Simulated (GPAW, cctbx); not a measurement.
# How far are the atoms of Sc3Al3PdPt2 from free atoms?

Question: by how much does bonding change the X-ray structure factors of Sc3Al3PdPt2, how firmly does DFT give the change, and what does a routine refinement make of it?

The cell comes from substitution in a known structure type and wasn't matched to any measured phase. All numbers below are calculated.

**1. Find the equilibrium geometry**

The density hangs on the geometry, so cell and atoms are relaxed first, with the symmetry held. The cutoff is set higher than for the density because stress converges slowly with plane waves.

Settings: GPAW 26.7.0, PBE, 570 eV, 5×3×3 k-points (along the axes of the calculation cell), Fermi–Dirac width 0.1 eV, BFGS to 0.03 eV/Å.

```text
cell
1.0
     0.000000000    0.000000000    3.593000000
     6.888000000    0.000000000    0.000000000
    -3.444000000    5.965182981    0.000000000
Pt Pd Sc Al
2 1 3 3
Direct
0.000000000 0.333333333 0.666666667
0.000000000 0.666666667 0.333333333
0.500000000 0.000000000 0.000000000
0.500000000 0.000000000 0.604100000
0.500000000 0.604100000 0.000000000
0.500000000 0.395900000 0.395900000
0.000000000 0.000000000 0.269500000
0.000000000 0.269500000 0.000000000
0.000000000 0.730500000 0.730500000
```

```console
$ OMP_NUM_THREADS=1 mpirun -n 4 gpaw python run.py > gpaw.log
```

```text
BFGS:    0      -50.588153        1.390338
BFGS:    1      -50.675863        1.268837
BFGS:    2      -51.087673        0.439814
BFGS:    3      -51.148092        0.182418
...
BFGS:   19      -51.179819        0.091153
BFGS:   20      -51.182014        0.030251
BFGS:   21      -51.182330        0.005827
cell  3.8301 6.9595 6.9595  120.00 90.00 90.00
volume 160.654 A^3, largest force 0.006 eV/A, largest stress 0.01 GPa
```

After 21 steps the volume has changed by +8.8 % and the energy by -0.594 eV; the largest stress left is 0.01 GPa. It took 6.5 min on 4 cores of Intel(R) Xeon(R) Platinum 8375C CPU @ 2.90GHz (Ice Lake) (shared host), peak memory 1.4 GiB.

Relaxed structure: P-62m (no. 189), a = 6.9595 Å, b = 6.9595 Å, c = 3.8301 Å, α = 90.00°, β = 90.00°, γ = 120.00°.

| atom | mult. | x | y | z |
| --- | --- | --- | --- | --- |
| Pt1 | 2 | 1/3 | 2/3 | 0 |
| Pd1 | 1 | 0 | 0 | 1/2 |
| Sc1 | 3 | 0 | 0.5878 | 1/2 |
| Al1 | 3 | 0 | 0.2513 | 0 |

**2. Density and charge transfer**

X-rays see the whole electron density, so the PAW density is rebuilt with its core regions. Subtracting spherical free atoms from the same code cancels the cores and leaves the deformation density Δρ, the part due to bonding.

Settings: PBE, 450 eV, 6×4×4 k-points (along the axes of the calculation cell), Fermi–Dirac width 0.1 eV; primitive cell of 9 atoms.

```console
$ OMP_NUM_THREADS=1 mpirun -n 4 gpaw python run.py > gpaw.log
```

```text
|iter:   1|       0s |  -57.915401 | +1.10 |       |
|iter:   2|       1s |  -54.175975 | +0.22 | -0.97 |
|iter:   3|       3s |  -51.752652 | +0.17 | -1.10 |
...
|iter:  21|      23s |  -51.080134c| -7.01 | -6.30c|
|iter:  22|      24s |  -51.080134c| -7.28 | -6.83c|
|iter:  23|      25s |  -51.080134c| -7.46c| -6.84c|
```

```text
grid (40, 70, 70)  electrons 304.000  moved by bonding 2.192 e
deformation density beyond 0.5 A of the nuclei: max 0.152, min -0.322 e/A^3
atom        x       y       z   Voronoi charge  moment
Pt1    0.0000  0.3333  0.6667     -0.102       0.00
Pt2    0.0000  0.6667  0.3333     -0.102       0.00
Pd3    0.5000  0.0000  0.0000      0.144       0.00
Sc4    0.5000  0.0000  0.5878      0.093       0.00
Sc5    0.5000  0.5878  0.0000      0.093       0.00
Sc6    0.5000  0.4122  0.4122      0.093       0.00
Al7    0.0000  0.0000  0.2513     -0.073       0.00
Al8    0.0000  0.2513  0.0000     -0.073       0.00
Al9    0.0000  0.7487  0.7487     -0.073       0.00
mean inner potential of superposed free atoms 21.960 V
total magnetic moment 0.000 muB
```

Deformation density in a plane through the shortest contact of the Pd atom at the origin, in 0.01 e/Å³ (clipped at ±99); x from -1.6 to 4.2 Å, y from 2.4 down to -2.4 Å:

```text
  5   2  -4   .   .  -5  -4  -1  -2  -3   1   2  -5  -5  -3  -1
  4   1  -4  -4  -3  -3  -1   0  -1  -2  -3  -3  -3  -2  -1   0
  4   2   1   1   3   3   2   2   1  -1  -1  -1   0   1   1   1
  3   3   4   5   5   4   3   3   2   0  -1  -1   1   2   2   1
  3   4   2  -5 -13 -10  -2   3   3  -1  -4  -5  -2   1   2   0
  3   4  -5 -11   .  -8 -12   3   4  -2  -4   .  -4  -2   0  -1
  4   4 -13   .   .   . -19   2   4  -2   .   .   .  -5  -1  -1
  3   4  -5 -20   .  -7  -8   3   3  -3  -4   .  -4  -3  -1  -1
  2   5   4  -4 -14  -8   0   4   3  -1  -2  -1   0   1   1   0
 -1   3   5   5   3   4   4   3   3   3   4   5   5   4   3   2
  1   0   2   3   4   3   3   2   3   4   2  -2  -3   0   3   3
  .  -2  -2   0   1   1   1   2   4   2  -8 -22 -21 -12   1   4
  .  -4  -4  -1   0   0   1   3   5  -4 -20   .   . -23  -3   5
```

Atoms in or within 0.15 Å of the plane: Pd (0.0, 0.0), Al (2.6, 0.0) Å. Dots mark points within about 0.45 Å of a nucleus; large values next to them are atomic features.

Pt gains most (-0.10 e) and Pd loses most (+0.14 e); Pt is the most electronegative element, but the order of the others doesn't follow electronegativity. Along the shortest contact from the Pd atom at the map's origin, Pd–Al at 2.59 Å, Δρ is +0.06 e/Å³ at the midpoint: little piles up between the atoms, as is usual in a metallic crystal, which this run finds. At the midpoints of other shortest contacts it is +0.06 (Pt–Al, 2.65 Å), +0.05 (Pt–Sc, 2.84 Å), +0.05 (Pd–Sc, 2.87 Å) and -0.01 (Sc–Al, 3.02 Å) e/Å³. Point values carry grid noise of about 0.01 e/Å³. The run needed 23 iterations, 36 s.

**3. Structure factors**

The Fourier components of Δρ, added to those of the free atoms, give the static X-ray structure factors; the Mott–Bethe relation turns them into the Fourier components V of the potential that fast electrons feel.

```text
static structure factors of the conventional cell: F in electrons, V (Mott-Bethe) in volts
   h  k  l      d  |F| table  |F| free   |F| DFT   change   |V| free  |V| DFT  change %
   1  0  0  6.0271    33.105    33.156    33.286    0.130     0.858    0.723    -15.7
   0  0  1  3.8301    81.844    81.881    82.181    0.301     1.724    1.598     -7.3
   1  1  0  3.4798   151.457   151.212   150.926   -0.286     4.151    4.249      2.4
   1  0  1  3.2326    88.625    88.463    88.240   -0.223     2.376    2.443      2.8
   2  0  0  3.0136     8.693     8.798     9.032    0.234     0.971    1.031      6.3
   1  1  1  2.5755   116.186   116.109   115.953   -0.156     4.841    4.877      0.7
   2  0  1  2.3684   139.141   139.000   138.226   -0.774     6.072    6.196      2.0
   2  1  0  2.2780    56.293    56.261    56.160   -0.101     2.881    2.902      0.7
   3  0  0  2.0090   184.114   183.958   183.070   -0.888     6.468    6.570      1.6
   2  1  1  1.9579    99.851    99.774    99.185   -0.588     3.323    3.387      1.9
   0  0  2  1.9150   221.882   221.675   220.732   -0.943     8.614    8.712      1.1
   1  0  2  1.8251    28.762    28.713    28.792    0.079     0.501    0.493     -1.5
   3  0  1  1.7791    80.865    80.730    80.577   -0.153     1.661    1.675      0.8
   2  2  0  1.7399   147.653   147.524   147.092   -0.431     4.238    4.275      0.9
```

The largest X-ray change is -0.94 e on 002, 0.4 % of |F|. For electrons V goes as (Z − F)/g², so a change of F counts against Z − F, which is small at low angle and wherever the atoms' terms cancel: |V| of 100 moves by -15.7 % (0.86 to 0.72 V) against +0.4 % in |F|. The last three rows still change by up to 0.43 e; the table stops while the angles are still low. The tabulated Hartree–Fock atoms differ from the free DFT atoms by up to 0.25 e, so the choice of reference atom matters too.

**4. Convergence**

Cutoff and k-mesh: one is changed at a time, to find what the result needs.

```
         run  ΔF 002 (e)  ΔF 300 (e)  ΔF 201 (e)  q(Pt) (e)  moved (e)  time
450 eV 6×4×4      -0.943      -0.888      -0.774     -0.102      2.192  36 s
250 eV 6×4×4      -0.977      -0.921      -0.806     -0.095      2.336  19 s
350 eV 6×4×4      -0.950      -0.894      -0.779     -0.093      2.227  26 s
750 eV 6×4×4      -0.942      -0.888      -0.776     -0.097      2.204  73 s
450 eV 2×1×1      -0.849      -0.930      -0.800     -0.140      2.276  15 s
450 eV 3×2×2      -0.913      -0.912      -0.764     -0.102      2.197  21 s
```

Within 0.02 e of the base on all three: 350 eV 6×4×4 and 750 eV 6×4×4. The largest error, 0.094 e, comes with 450 eV 2×1×1. Times are from shared hosts.

**5. What a spherical-atom refinement makes of it**

Routine crystallography fits spherical atoms. To see the bias, intensities are simulated from tabulated atoms plus the DFT change ΔF, so that bonding alone can misfit (5342 reflections of the full sphere, merged to the counts below, to 0.5 Å, 1 % proportional noise plus counting noise, assumed isotropic U as listed, Δρ smeared by the mean U) and refined with cctbx over different ranges.

| range | data | R1 | GooF | U Pt1 (true 0.0051) | U Pd1 (true 0.0063) | U Sc1 (true 0.0083) | U Al1 (true 0.0096) | largest shift (Å) | Δρ max, min (e/Å³) |
| --- | --- | --- | --- | --- | --- | --- | --- | --- | --- |
| all data | 534 | 0.0032 | 0.99 | 0.0051 | 0.0063 | 0.0083 | 0.0095 | 0.0003 | 0.25, -0.36 |
| low resolution, d > 0.84 | 130 | 0.0026 | 1.02 | 0.0050 | 0.0061 | 0.0082 | 0.0093 | 0.0006 | 0.09, -0.14 |
| high order, d < 0.75 | 362 | 0.0035 | 0.95 | 0.0051 | 0.0063 | 0.0083 | 0.0096 | 0.0002 | 0.19, -0.24 |
| occupancies free, d > 0.7 | 210 | 0.0027 | 1.03 | 0.0050 | 0.0061 | 0.0082 | 0.0094 | 0.0007 | 0.14, -0.22 |

With all data GooF is 0.99, so at this noise the bonding hardly shows; the top residual peak, near noise level, lies 1.61 Å from Pt and 1.79 Å from Al. No U is off by more than 3 s.u. at low resolution. With Pt1 held at 1 and the scale free, the other occupancies refine to Pd1 0.999(0.001), Sc1 0.999(0.003) and Al1 0.999(0.004), within three s.u. of full.

**6. Answer**

Bonding moves 2.19 e in the primitive cell of Sc3Al3PdPt2 and changes the structure factors of the conventional cell in the table above by at most 0.94 e (002, 0.4 %), and among reflections above 2 % of the strongest by up to 2.7 % (200). The shortest bond, Pd–Al, has Δρ = +0.06 e/Å³ at its midpoint, with no localised bond charge. Within 0.02 e of the base on all three: 350 eV 6×4×4 and 750 eV 6×4×4. The largest error, 0.094 e, comes with 450 eV 2×1×1. With all data GooF is 0.99, so at this noise the bonding hardly shows. Limits: static density, frozen cores, no spin–orbit coupling.

[Outputs are excerpts: Python notices, other lines and further rows are left out; steps that failed or that the build refused (PBEsol, TPSS) are not shown.]

[Logs are printed without paths, hosts, clocks, repeated set-up lines and the standing remarks that a program may print on its own settings, such as how far it seeks lower states.]
